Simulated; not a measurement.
# blue phosphorene on TaC(111): work function and capacitance

Aim: how a film of blue phosphorene changes the work function of TaC(111), and how thick it looks to a field.

Calculated with an electronic-structure code; plane-wave DFT, PBE-D3(BJ), built-in PAW, in the first sound run; inputs show where later runs differ.

**1. Set-up**

The cell holds 7 atoms: 4 Ta and 3 C. Cell: a = 3.280 Å, b = 3.280 Å, c = 25.486 Å, α = 90.0°, β = 90.0°, γ = 120.0°. Vacuum lies along c.

**2. The bare metal**

The metal alone, strained to the film's lattice, gives the work function from which the change is counted. The dipole correction removes the false field that a one-sided slab makes across the periodic vacuum, so each face gets a flat vacuum level of its own.

The input, input.yaml:

```yaml
crystal:
  lattice:
    - [3.28, 0.0, 0.0]
    - [-1.64, 2.8405633244, 0.0]
    - [0.0, 0.0, 25.4860426893]
  atoms:
    - { symbol: Ta, position: [0.66666667, 0.33333333, 0.353134463] }
    - { symbol: C, position: [0.0, 0.0, 0.402089642] }
    - { symbol: Ta, position: [0.33333333, 0.66666667, 0.451044821] }
    - { symbol: C, position: [0.66666667, 0.33333333, 0.5] }
    - { symbol: Ta, position: [0.0, 0.0, 0.548955179] }
    - { symbol: C, position: [0.33333333, 0.66666667, 0.597910358] }
    - { symbol: Ta, position: [0.66666667, 0.33333333, 0.646865537] }
kpoints:
  mp_grid: { grid: [12, 12, 1] }
hamiltonian:
  xc: pbe
  dispersion: d3bj
scf:
  occupations: { method: fermi_dirac, width: 0.1 }
  convergence: { dr2_threshold: 1.0e-09 }
efield:
  axis: 3
  dipole_correction: true
  ramp_position: 0.97
  ramp_width: 0.06
relax:
  f_tol: 0.01
  max_steps: 90
  constraints: [{ sites: [0, 1, 2] }]
output:
  write_potential: true
  write_density: true
  volumetric_format: npy
```

Command:

```
> dft run input.yaml --threads 4 --pin off --max-ram 6144MiB --backend cpu --events-out ev --progress --plain --runs-dir out
```

Numbers of over 12 decimals in the logs are rounded to 6 here.

Output:

```text
Engine: dft, aarch64-unknown-linux-gnu
Pseudopotentials: kind: paw
Pseudopotential: Ta, paw, valence charge 13, recommended cutoff 420 eV (normal), Ta.paw
Pseudopotential: C, paw, valence charge 4, recommended cutoff 420 eV (normal), C.paw
Functional definition: PBE
  parameter kappa = 0.804
  parameter beta = 0.066725
  exchange = pbe_x(kappa = kappa, mu = beta*pi^2/3)
  correlation = pbe_c(beta = beta)
Crystal: 7 atoms, lattice volume = 237.455 Å³
Basis set: ecut = 420 eV, 4729 PW (Γ), exchange–correlation on 48×48×360 points (8 copies of the dense FFT grid, shifted against one another)
Bands: 39, of which v1, the nominal top of the filled ones, is band 32 counted from 1 (31 counted from 0)
Symmetry: 6 space group operations
k-points: 19 of 144 (time reversal used)
Non-local potential: Ta, projectors of the file, l = 0: 3, l = 1: 2, l = 2: 2, l = 3: 1
Non-local potential: C, projectors of the file, l = 0: 2, l = 1: 2, l = 2: 1
PAW form: soft (Blöchl's): semilocal exchange-correlation on the pseudo side does not see the compensation charge
PAW one-centre angular grid: Ta, 590 points (default); XC on 64 Gauss nodes
PAW one-centre angular grid: C, 110 points (default); XC on 64 Gauss nodes
Initial density: superposition of atomic densities (neutral atoms: chi_scale 0, normalization atom), corrected by the library's trained network
Initial wavefunctions: pseudopotential atomic-orbital guess
Functional: x = pbe(κ = 0.804, μ = 0.219515), c = pbe(β = 0.066725)
SCF iter   1: F=—  HF=-40484.902489 eV  |F-HF|=—  |Δ(HF+E_count)|=         —  Δρ=3.99e-3  dr2=1.62e-1  ethr=1.77e-3  p=0.000 e·Å  D=5.27e-14 V/Å  ΔV_dip=-0.00 eV  dr2_dipole=9.83e-7  V_vac-E_F(+/−)=5.28/5.28 eV  ⟨swp⟩=8.2  Hψ=3718  notcnv=0
efield: sawtooth ramp at fractional position 0.9700 (set: `efield.ramp_position`, or a place that a band, a saddle search or an elastic batch's reference lends), width 0.0600; the density the first Hamiltonian is built on has a dipole p = 0.000 e·Å; the dipole correction subtracts the counter field D = 5.27e-14 V/Å, which shifts the + side's vacuum level by -0.00 eV against the − side's; the planar-averaged density in the ramp window peaks in size at 1.4e-5 e/Å³
preconditioner: auto → LDOS  [metal: Δε(μ)=0.099 eV  Ē_g=6.767 eV  σ=0.100 eV  W_gap=0.24  n_scr=16 (ndim 8)  ℏωp=13.6 eV  f_vac=0.539  D(μ)=3.26/eV (n_scr^D=12)  β→1.0]
SCF iter   2: F=—  HF=-40484.882177 eV  |F-HF|=—  |Δ(HF+E_count)|=   2.03e-2  Δρ=2.86e-3  dr2=3.87e-2  ethr=2.53e-4  p=0.000 e·Å  D=6.15e-6 V/Å  ΔV_dip=-0.00 eV  dr2_dipole=1.03e-6  V_vac-E_F(+/−)=4.75/4.75 eV  ⟨swp⟩=2.7  Hψ=1344  notcnv=0
SCF iter   3: F=—  HF=-40484.877811 eV  |F-HF|=—  |Δ(HF+E_count)|=   4.37e-3  Δρ=1.17e-3  dr2=6.26e-3  ethr=6.04e-5  p=0.000 e·Å  D=4.87e-6 V/Å  ΔV_dip=-0.00 eV  dr2_dipole=1.70e-8  V_vac-E_F(+/−)=4.81/4.81 eV  ⟨swp⟩=2.4  Hψ=1278  notcnv=0
SCF iter   4: F=—  HF=-40484.876855 eV  |F-HF|=—  |Δ(HF+E_count)|=   9.56e-4  Δρ=3.44e-4  dr2=7.39e-4  ethr=9.79e-6  p=-0.000 e·Å  D=-5.39e-7 V/Å  ΔV_dip=0.00 eV  dr2_dipole=7.38e-12  V_vac-E_F(+/−)=4.77/4.77 eV  ⟨swp⟩=2.3  Hψ=1088  notcnv=0
SCF iter   5: F=—  HF=-40484.876763 eV  |F-HF|=—  |Δ(HF+E_count)|=   9.29e-5  Δρ=1.34e-4  dr2=7.28e-5  ethr=1.15e-6  p=-0.000 e·Å  D=-1.33e-6 V/Å  ΔV_dip=0.00 eV  dr2_dipole=2.44e-9  V_vac-E_F(+/−)=4.74/4.74 eV  ⟨swp⟩=2.8  Hψ=1230  notcnv=0
SCF iter   6: F=—  HF=-40484.876758 eV  |F-HF|=—  |Δ(HF+E_count)|=   4.10e-6  Δρ=4.86e-5  dr2=6.63e-6  ethr=1.14e-7  p=-0.000 e·Å  D=-8.00e-7 V/Å  ΔV_dip=0.00 eV  dr2_dipole=1.15e-9  V_vac-E_F(+/−)=4.73/4.73 eV  ⟨swp⟩=2.4  Hψ=1145  notcnv=0
SCF iter   7: F=—  HF=-40484.876766 eV  |F-HF|=—  |Δ(HF+E_count)|=   7.76e-6  Δρ=1.76e-5  dr2=1.06e-6  ethr=1.04e-8  p=-0.000 e·Å  D=-2.29e-7 V/Å  ΔV_dip=0.00 eV  dr2_dipole=8.24e-12  V_vac-E_F(+/−)=4.73/4.73 eV  ⟨swp⟩=2.6  Hψ=1249  notcnv=0
SCF iter   8: F=—  HF=-40484.876618 eV  |F-HF|=—  |Δ(HF+E_count)|=   1.49e-4  Δρ=5.06e-6  dr2=7.90e-8  ethr=1.65e-9  p=-0.000 e·Å  D=-3.96e-9 V/Å  ΔV_dip=0.00 eV  dr2_dipole=9.47e-12  V_vac-E_F(+/−)=4.72/4.72 eV  ⟨swp⟩=2.4  Hψ=1124  notcnv=0
SCF iter   9: F=—  HF=-40484.876618 eV  |F-HF|=—  |Δ(HF+E_count)|=   1.33e-7  Δρ=1.96e-6  dr2=2.39e-8  ethr=1.23e-10  p=0.000 e·Å  D=1.25e-9 V/Å  ΔV_dip=-0.00 eV  dr2_dipole=1.05e-12  V_vac-E_F(+/−)=4.72/4.72 eV  ⟨swp⟩=3.1  Hψ=1424  notcnv=0
SCF iter  10: F=-40484.876618 eV  HF=-40484.876618 eV  |F-HF|=3.61e-9  |Δ(HF+E_count)|=   2.41e-8  Δρ=5.68e-7  dr2=7.02e-10  ethr=1.56e-12  p=-0.000 e·Å  D=-9.65e-10 V/Å  ΔV_dip=0.00 eV  dr2_dipole=1.31e-14  V_vac-E_F(+/−)=4.72/4.72 eV  ⟨swp⟩=8.9  Hψ=5483  notcnv=0
SCF 1 converged in 10 iterations: F = -40484.876618 eV  dr2 = 7.02e-10
  greatest PAW one-centre occupation: 0.999 electrons in one spin orbital (limit 2), on the Ta atom at site 4 (counted from 0), in its partial waves of l = 0
relax step   1: F+E_penalty+E_count = -40484.87661787 eV  Δ(F+E_penalty+E_count) = +0.000e0 eV  max|allowed force component| = 1.841e0 eV/Å  Δτ_max = 0.0000 Å  (10 SCF iters, accepted)
Initial density: handed on by an earlier stage of this run
Initial wavefunctions: those handed on with the density
SCF iter   1: F=—  HF=-40485.007278 eV  |F-HF|=—  |Δ(HF+E_count)|=         —  Δρ=1.10e-2  dr2=2.06e0  ethr=3.10e-3  p=-0.000 e·Å  D=-3.09e-7 V/Å  ΔV_dip=0.00 eV  dr2_dipole=3.42e-1  V_vac-E_F(+/−)=4.85/4.85 eV  ⟨swp⟩=5.8  Hψ=2132  notcnv=0
efield: sawtooth ramp at fractional position 0.9700 (set: `efield.ramp_position`, or a place that a band, a saddle search or an elastic batch's reference lends), width 0.0600; the density the first Hamiltonian is built on has a dipole p = -0.000 e·Å; the dipole correction subtracts the counter field D = -3.09e-7 V/Å, which shifts the + side's vacuum level by +0.00 eV against the − side's; the planar-averaged density in the ramp window peaks in size at 3.0e-6 e/Å³
preconditioner: auto → LDOS  [metal: Δε(μ)=0.016 eV  Ē_g=6.856 eV  σ=0.100 eV  W_gap=0.04  n_scr=16 (ndim 8)  ℏωp=13.6 eV  f_vac=0.549  D(μ)=4.16/eV (n_scr^D=14)  β→1.0]
SCF iter   2: F=—  HF=-40484.911909 eV  |F-HF|=—  |Δ(HF+E_count)|=   9.54e-2  Δρ=6.76e-3  dr2=3.12e-1  ethr=3.10e-3  p=0.013 e·Å  D=9.71e-3 V/Å  ΔV_dip=-0.25 eV  dr2_dipole=1.17e-2  V_vac-E_F(+/−)=4.49/4.74 eV  ⟨swp⟩=2.9  Hψ=1306  notcnv=0
SCF iter   3: F=—  HF=-40484.865681 eV  |F-HF|=—  |Δ(HF+E_count)|=   4.62e-2  Δρ=2.32e-3  dr2=4.18e-2  ethr=4.88e-4  p=0.003 e·Å  D=2.56e-3 V/Å  ΔV_dip=-0.07 eV  dr2_dipole=2.72e-3  V_vac-E_F(+/−)=4.69/4.76 eV  ⟨swp⟩=2.9  Hψ=1317  notcnv=0
[...]
SCF iter   9: F=—  HF=-40485.031735 eV  |F-HF|=—  |Δ(HF+E_count)|=   1.41e-8  Δρ=7.27e-7  dr2=3.92e-9  ethr=4.02e-11  p=0.002 e·Å  D=1.74e-3 V/Å  ΔV_dip=-0.04 eV  dr2_dipole=8.89e-11  V_vac-E_F(+/−)=4.70/4.74 eV  ⟨swp⟩=2.6  Hψ=1274  notcnv=0
SCF iter  10: F=-40485.031735 eV  HF=-40485.031735 eV  |F-HF|=2.26e-10  |Δ(HF+E_count)|=   2.26e-9  Δρ=3.33e-7  dr2=7.08e-10  ethr=1.56e-12  p=0.002 e·Å  D=1.74e-3 V/Å  ΔV_dip=-0.04 eV  dr2_dipole=5.92e-11  V_vac-E_F(+/−)=4.70/4.74 eV  ⟨swp⟩=10.4  Hψ=5192  notcnv=0
SCF 3 converged in 10 iterations: F = -40485.031735 eV  dr2 = 7.08e-10
relax step   3: F+E_penalty+E_count = -40485.03173461 eV  Δ(F+E_penalty+E_count) = -1.551e-1 eV  max|allowed force component| = 3.808e-1 eV/Å  Δτ_max = 0.0826 Å  (10 SCF iters, accepted)
[...]
relax step   4: F+E_penalty+E_count = -40485.03797852 eV  Δ(F+E_penalty+E_count) = -6.244e-3 eV  max|allowed force component| = 1.717e-2 eV/Å  Δτ_max = 0.0270 Å  (9 SCF iters, accepted)
[...]
relax step   5: F+E_penalty+E_count = -40485.03780333 eV  Δ(F+E_penalty+E_count) = +1.752e-4 eV  max|allowed force component| = 2.831e-2 eV/Å  Δτ_max = 0.0118 Å  (8 SCF iters, rejected (line search))
SCF iter   1: F=—  HF=-40485.038324 eV  |F-HF|=—  |Δ(HF+E_count)|=         —  Δρ=5.20e-4  dr2=4.27e-3  ethr=6.99e-5  p=0.003 e·Å  D=2.59e-3 V/Å  ΔV_dip=-0.07 eV  dr2_dipole=1.24e-3  V_vac-E_F(+/−)=4.68/4.75 eV  ⟨swp⟩=1.9  Hψ=1123  notcnv=0
efield: sawtooth ramp at fractional position 0.9700 (set: `efield.ramp_position`, or a place that a band, a saddle search or an elastic batch's reference lends), width 0.0600; the density the first Hamiltonian is built on has a dipole p = 0.003 e·Å; the dipole correction subtracts the counter field D = 2.59e-3 V/Å, which shifts the + side's vacuum level by -0.07 eV against the − side's; the planar-averaged density in the ramp window peaks in size at 4.4e-6 e/Å³
preconditioner: auto → LDOS  [metal: Δε(μ)=0.053 eV  Ē_g=6.773 eV  σ=0.100 eV  W_gap=0.13  n_scr=16 (ndim 8)  ℏωp=13.6 eV  f_vac=0.545  D(μ)=3.69/eV (n_scr^D=12)  β→1.0]
SCF iter   2: F=—  HF=-40485.038193 eV  |F-HF|=—  |Δ(HF+E_count)|=   1.31e-4  Δρ=2.53e-4  dr2=4.82e-4  ethr=6.67e-6  p=0.003 e·Å  D=2.29e-3 V/Å  ΔV_dip=-0.06 eV  dr2_dipole=2.33e-5  V_vac-E_F(+/−)=4.69/4.75 eV  ⟨swp⟩=2.0  Hψ=1057  notcnv=0
SCF iter   3: F=—  HF=-40485.038142 eV  |F-HF|=—  |Δ(HF+E_count)|=   5.16e-5  Δρ=1.14e-4  dr2=5.98e-5  ethr=7.53e-7  p=0.003 e·Å  D=2.45e-3 V/Å  ΔV_dip=-0.06 eV  dr2_dipole=2.50e-6  V_vac-E_F(+/−)=4.68/4.75 eV  ⟨swp⟩=3.2  Hψ=1430  notcnv=0
SCF iter   4: F=—  HF=-40485.038146 eV  |F-HF|=—  |Δ(HF+E_count)|=   4.72e-6  Δρ=1.84e-5  dr2=3.07e-6  ethr=9.34e-8  p=0.003 e·Å  D=2.44e-3 V/Å  ΔV_dip=-0.06 eV  dr2_dipole=5.87e-7  V_vac-E_F(+/−)=4.68/4.75 eV  ⟨swp⟩=2.1  Hψ=1050  notcnv=0
SCF iter   5: F=—  HF=-40485.038008 eV  |F-HF|=—  |Δ(HF+E_count)|=   1.39e-4  Δρ=6.34e-6  dr2=1.53e-7  ethr=4.79e-9  p=0.003 e·Å  D=2.46e-3 V/Å  ΔV_dip=-0.06 eV  dr2_dipole=1.21e-8  V_vac-E_F(+/−)=4.68/4.75 eV  ⟨swp⟩=2.0  Hψ=1145  notcnv=0
SCF iter   6: F=—  HF=-40485.038008 eV  |F-HF|=—  |Δ(HF+E_count)|=   7.71e-8  Δρ=2.33e-6  dr2=2.20e-8  ethr=2.38e-10  p=0.003 e·Å  D=2.48e-3 V/Å  ΔV_dip=-0.06 eV  dr2_dipole=5.97e-10  V_vac-E_F(+/−)=4.68/4.75 eV  ⟨swp⟩=3.1  Hψ=1425  notcnv=0
SCF iter   7: F=—  HF=-40485.038008 eV  |F-HF|=—  |Δ(HF+E_count)|=   2.82e-8  Δρ=6.57e-7  dr2=2.10e-9  ethr=3.43e-11  p=0.003 e·Å  D=2.49e-3 V/Å  ΔV_dip=-0.06 eV  dr2_dipole=7.88e-12  V_vac-E_F(+/−)=4.68/4.75 eV  ⟨swp⟩=2.5  Hψ=1167  notcnv=0
SCF iter   8: F=-40485.038008 eV  HF=-40485.038008 eV  |F-HF|=5.31e-10  |Δ(HF+E_count)|=   4.82e-9  Δρ=2.30e-7  dr2=2.17e-10  ethr=1.56e-12  p=0.003 e·Å  D=2.49e-3 V/Å  ΔV_dip=-0.06 eV  dr2_dipole=3.13e-11  V_vac-E_F(+/−)=4.68/4.75 eV  ⟨swp⟩=10.0  Hψ=5053  notcnv=0
SCF 6 converged in 8 iterations: F = -40485.038008 eV  dr2 = 2.17e-10
relax step   6: F+E_penalty+E_count = -40485.03800771 eV  Δ(F+E_penalty+E_count) = -2.918e-5 eV  max|allowed force component| = 4.128e-4 eV/Å  Δτ_max = 0.0029 Å  (8 SCF iters, accepted)
NSCF: frozen V_eff on 19 k-points
the band table was solved once a step of the walk had ended and its energy, with any forces and stress, was formed, with the checks that follow a solve (3389 applications of the Hamiltonian). They found nothing against the state; the energy, forces and stress were not computed again (output.eigenvalues in the input reference)
WARN: The output density's exchange-correlation potential varies sharply where the density is thin. Do not read a vacuum level from v_tot or v_xc, or from such a field of the output density. On a cell that repeats whose density bears no net charge and no dipole along the vacuum's axis use v_es (v_loc + v_h of the components); under efield.dipole_correction with no amplitude use v_es + v_field, which holds any externa [...]
SCF converged after 8 iterations
Free energy (F): -40485.038008 eV
Harris-Foulkes:  -40485.038008 eV  (|F-HF|=5.31e-10)
Internal energy: -40484.915300 eV  (E = F + TS)
E sigma→0 (E₀):  -40484.976654 eV
Entropy (-TS):   -0.122708 eV (-17.530 meV/atom)
Fermi energy:    4.089256 eV
Dipole field:    D = 0.002500 V/Å  (p = 0.003280 e·Å, saw-weighted, corrected)
Work function:   Φ+ = 4.6815 eV   Φ− = 4.7452 eV
Levels:          The Fermi level and band energies are counted from a zero that moves with the ramp; work functions are not
--- Per-component energies (eV) ---
  E_band       = -1287.786743
  E_kinetic    = 1714.724160
  E_local      = -70563.918674  (includes V_loc(G=0)·N_el)
  E_nonlocal   = 133.898999
  E_hartree    = 34443.010541
  E_xc         = -1013.718275
  E_vxc        = -989.215780  (∫ρ·V_xc dr)
  E_paw        = -33881.607202  (= ΣΔE_a)
  E_vpaw       = -469.295011  (= ΣTr[D̂ρ^β])
  E_aug_tail   = 0.000706  (compensation charges beyond the density's cutoff)
  E_efield     = 0.000004  (sawtooth field / dipole correction)
  E_vefield    = 0.000456  (∫n·V_field dr)
  E_ewald      = 28685.116573
  E_disp       = -2.422133  (pairwise vdW)
  E_smearing   = -0.122708  (= −TS)
  E_closure    = 0.000000  (closes the sum)
  Σ components = -40485.038008   (vs F -40485.038008, Δ=0.00e0)
--- Forces (eV/Å), atoms counted from 1 ---
  atom   1  Ta     0.00000000    -0.00000000     1.74037305
  atom   2  C      0.00000000     0.00000000    -1.17832894
  atom   3  Ta     0.00000000     0.00000000    -0.56105182
  atom   4  C     -0.00000000    -0.00000000    -0.00041280
  atom   5  Ta     0.00000000    -0.00000000    -0.00039830
  atom   6  C     -0.00000000    -0.00000000    -0.00005177
  atom   7  Ta     0.00000000     0.00000000    -0.00012715
  max |Σ_I F_I| component: 2.27e-6 eV/Å
--- Band table (eV; the first three rows and the last of 19) ---
  k-point 0: bands = [... 28 lower, 3.1028, 3.1028, 3.1698, 3.4851, 3.8168, 4.2820, 4.2820, 5.1870, ... 3 higher]
  k-point 1: bands = [... 28 lower, 2.8535, 3.1563, 3.3216, 3.4913, 3.9962, 4.2550, 4.3394, 4.7636, ... 3 higher]
  k-point 2: bands = [... 28 lower, 2.2622, 3.1028, 3.2725, 3.8485, 4.0104, 4.4326, 4.6190, 4.7978, ... 3 higher]
  k-point 18: bands = [... 28 lower, 3.1895, 3.3899, 3.8225, 3.8255, 4.8163, 5.4616, 5.5623, 5.7528, ... 3 higher]
--- Relaxed structure (6 steps of the walk, 4 accepted, 0 SCFs on fresh bases) ---
  F+E_penalty+E_count = -40485.03800771 eV   max|allowed force component| = 4.128e-4 eV/Å
  atoms:
    - { symbol: Ta, position: [0.666667, 0.333333, 0.353134463] }
    - { symbol: C, position: [5.2112509285377527e-17, 5.286776313154904e-17, 0.402090] }
    - { symbol: Ta, position: [0.333333, 0.666667, 0.451044821] }
    - { symbol: C, position: [0.666667, 0.333333, 0.500671] }
    - { symbol: Ta, position: [5.2112509285377527e-17, 5.286776313154904e-17, 0.550654] }
    - { symbol: C, position: [0.333333, 0.666667, 0.601010] }
    - { symbol: Ta, position: [0.666667, 0.333333, 0.643466] }
```

It took 47 s on 4 threads of Arm Neoverse N1, shared host; peak memory 0.58 GiB.

The steps of the relaxation:

| step | energy less that of the first step (eV) | largest force component (eV/Å) |
| --- | --- | --- |
| 1 | 0.0000 | 1.8406 |
| 2 | 0.0164 | 2.0787 |
| 3 | -0.1551 | 0.3808 |
| 4 | -0.1614 | 0.0172 |
| 5 | -0.1612 | 0.0283 |
| 6 | -0.1614 | 0.0004 |

Relaxation steps 2, 5 were tried and not accepted.

The run keeps the 6 symmetry operations that it works with, so distortions that break them were not tested.

The atoms that moved most (Å):

| atom | dx | dy | dz | length |
| --- | --- | --- | --- | --- |
| Ta7 | 0.000 | 0.000 | -0.087 | 0.087 |
| C6 | 0.000 | 0.000 | 0.079 | 0.079 |
| Ta5 | 0.000 | 0.000 | 0.043 | 0.043 |
| C4 | 0.000 | 0.000 | 0.017 | 0.017 |

Final coordinates:

```cif
data_structure
_symmetry_space_group_name_H-M 'P 1'
_symmetry_Int_Tables_number 1
_cell_length_a 3.2800
_cell_length_b 3.2800
_cell_length_c 25.4860
_cell_angle_alpha 90.000
_cell_angle_beta 90.000
_cell_angle_gamma 120.000
_cell_volume 237.45
loop_
_atom_site_label
_atom_site_type_symbol
_atom_site_fract_x
_atom_site_fract_y
_atom_site_fract_z
_atom_site_occupancy
Ta1 Ta 0.66667 0.33333 0.35313 1
C2 C 0.00000 0.00000 0.40209 1
Ta3 Ta 0.33333 0.66667 0.45104 1
C4 C 0.66667 0.33333 0.50067 1
Ta5 Ta 0.00000 0.00000 0.55065 1
C6 C 0.33333 0.66667 0.60101 1
Ta7 Ta 0.66667 0.33333 0.64347 1
```

Numbers from this step:

```
energy at zero smearing        : -40484.9767 eV
work function, upper face      : 4.681 eV
work function, lower face      : 4.745 eV
dipole along the normal        : 0.003280 e·Å
step between the vacuum levels : -0.06371 eV
```

Running mean over 2.495 and then 4.44 Å of the planar mean; the ramp of the sawtooth is left out. The electron's electrostatic potential energy less the Fermi level by z:

z (Å), electron's electrostatic potential energy less the Fermi level (eV) and a bar from the least value:
```
        3        4.7 ##############################
        4        4.7 ##############################
        5        4.5 #############################
        6        3.0 ###########################
        7        0.1 ######################
        8       -3.4 ###############
        9       -6.9 #########
       10       -9.8 ###
       11      -11.1 #
       12      -11.4 
       13      -11.5 
       14      -11.6 
       15      -10.9 #
       16       -8.7 #####
       17       -5.2 ############
       18       -1.5 ###################
       19        1.9 #########################
       20        4.0 #############################
       21        4.6 ##############################
       22        4.7 ##############################
```

The relaxation took 6 steps and lowered the energy by 0.16 eV; the largest force on the free atoms ends at 4.1e-4 eV/Å.

The work function of the upper face is 4.68 eV.

(Continued in part 2 of 5.)

[Logs are printed without paths, hosts, clocks, repeated set-up lines and the standing remarks that a program may print on its own settings, such as how far it seeks lower states.]

[Hosts, paths, dates, database ids (printed as entryN), source tags and the programs' standing remarks are cut or masked in the printed files.]

[Maps of the electrostatic potential energy from the program leave out the sawtooth potential of an applied field or a dipole correction, so their vacuum need not be flat; planar profiles and work functions include it.]
